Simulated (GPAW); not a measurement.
# Calculated records

```
Core-hole calculation of the Si K edge in diamond-type (Si)₁₋ₓ(Ge)ₓ at x = 0.875
1.0
     0.00000    5.62962    5.62962
     5.62962    0.00000    5.62962
     5.62962    5.62962    0.00000
Ge Si
14 2
Direct
  0.00088 0.00036 0.00108
  0.12616 0.12604 0.12549
  0.00023 0.99837 0.50046
  0.12363 0.12727 0.62459
  0.00042 0.50082 0.99828
  0.12357 0.62387 0.12840
  0.12620 0.62040 0.62044
  0.50114 0.99749 0.99993
  0.62598 0.12226 0.12551
  0.49990 0.00133 0.50041
  0.62378 0.13064 0.62340
  0.50019 0.49707 0.00041
  0.62405 0.62090 0.12912
  0.62577 0.62330 0.62233
  0.99789 0.49803 0.49894
  0.49822 0.50123 0.49961
# method: X-ray absorption from dipole matrix elements to empty bands, plane-wave PAW LDA (and 2 further levels or steps)
# program: GPAW 26.7.0
# settings of one run: absorber element Si, edge K, core hole XCH, cutoff 400 eV, 3×3×3 k-mesh, smearing width 0.1 eV, charge keyword -1 e, hole distance 7.961 Å, k mesh spectrum 4×4×4, empty bands 183, core width tabulated 0.48 eV
# cost: 6 runs, 14 min in all on 4 MPI ranks of Arm Neoverse V2, shared host (the runs of this entry)
# notes: The mesh is coarse (0.24 Å⁻¹ between points), so small maxima may be mesh ripples.
# absorber and edge: Si K, atom 7 of the ground-state input (counted from 1)
# surroundings: 2 Ge at 2.41 Å and 2 Ge at 2.42 Å (tetrahedral)
# highest intensity below 16 eV: 3.2 eV above the zero, height 2.20
# photon energy of the zero, with the added terms: 1828.8 eV (raw 1843.7 eV; LDA puts this hole about 8 eV below PBE, itself good to a few eV)
```

[Logs are printed without paths, hosts, clocks, repeated set-up lines and the standing remarks that a program may print on its own settings, such as how far it seeks lower states.]

[Hosts, paths, dates, database ids (printed as entryN), source tags and the programs' standing remarks are cut or masked in the printed files.]

[Lists of maxima count a maximum above −3 eV only where it reaches 4 % of the highest in the window and stands out from its surroundings by 2 % of it (1.5 % where it reaches 55 %); shoulders and weaker maxima are passed over, and of the rest the first, up to two pre-edge ones and the few strongest are named.]
